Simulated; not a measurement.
**Lattice dynamics of V2CF2 monolayer**

The cell holds 5 atoms: 1 C, 2 V and 2 F. Its edges and angles: a = 2.986 Å, b = 2.986 Å, c = 33.200 Å, α = 90.0°, β = 90.0°, γ = 120.0°. Vacuum lies along c.

```
method                                                  : DFT PBE, scalar-relativistic, plane waves, PAW
program                                                 : unnamed code
settings of one run                                     : cutoff 420 eV, 20×20×1 k-mesh, 4×4×1 q-mesh, Methfessel-Paxton occupations, smearing width 0.15 eV
cost                                                    : 5 runs, 17 min in all on 8 threads of Arm Neoverse V2, shared host (the runs of this entry)
notes                                                   : This run has no spin polarisation, although V can carry a moment. Values taken over the cell’s volume include its vacuum. The program’s warnings: eigensolver not converged and symmetry narrowed by fft grid. With no gap, or one that is small against the smearing, the frequencies hang on the k mesh and the smearing, most of all near Kohn anomalies. The phonon runs are without spin polarisation, although V often carries a moment. In a sheet or slab the interpolated bending branch near Γ is rough, since the rotational sum rule isn’t imposed. A phonon run warned that its eigensolver left some bands unconverged in a pass. [rest of the remark cut]
space group after relaxation (within 0.01 Å)            : P-3m1
area per atom                                           : 1.54 Å²
electronic character                                    : no gap on this mesh
highest optical mode at the zone centre (no LO-TO term) : 758 cm⁻¹
lowest optical zone-centre mode                         : 198 cm⁻¹
lowest mode on the q mesh (acoustic modes at Γ apart)   : 80.6 cm⁻¹
highest frequency on the path or at a solved wavevector : 770 cm⁻¹
zero-point energy per atom                              : 63.7 meV
heat capacity at 300 K                                  : 19.6 J/(mol atoms K)
vibrational entropy at 300 K                            : 20.4 J/(mol atoms K)
imaginary modes on the 4×4×1 q mesh                     : none
```

The structure is a minimum as far as tested: no mode is imaginary at the 4 irreducible wavevectors of the 4×4×1 mesh, and the softest away from the acoustic zeros lies at 81 cm⁻¹. The optical modes at Γ span 198 to 758 cm⁻¹.

[Logs are printed without paths, hosts, clocks, repeated set-up lines and the standing remarks that a program may print on its own settings, such as how far it seeks lower states.]

[Hosts, paths, dates, database ids (printed as entryN), source tags and the programs' standing remarks are cut or masked in the printed files.]
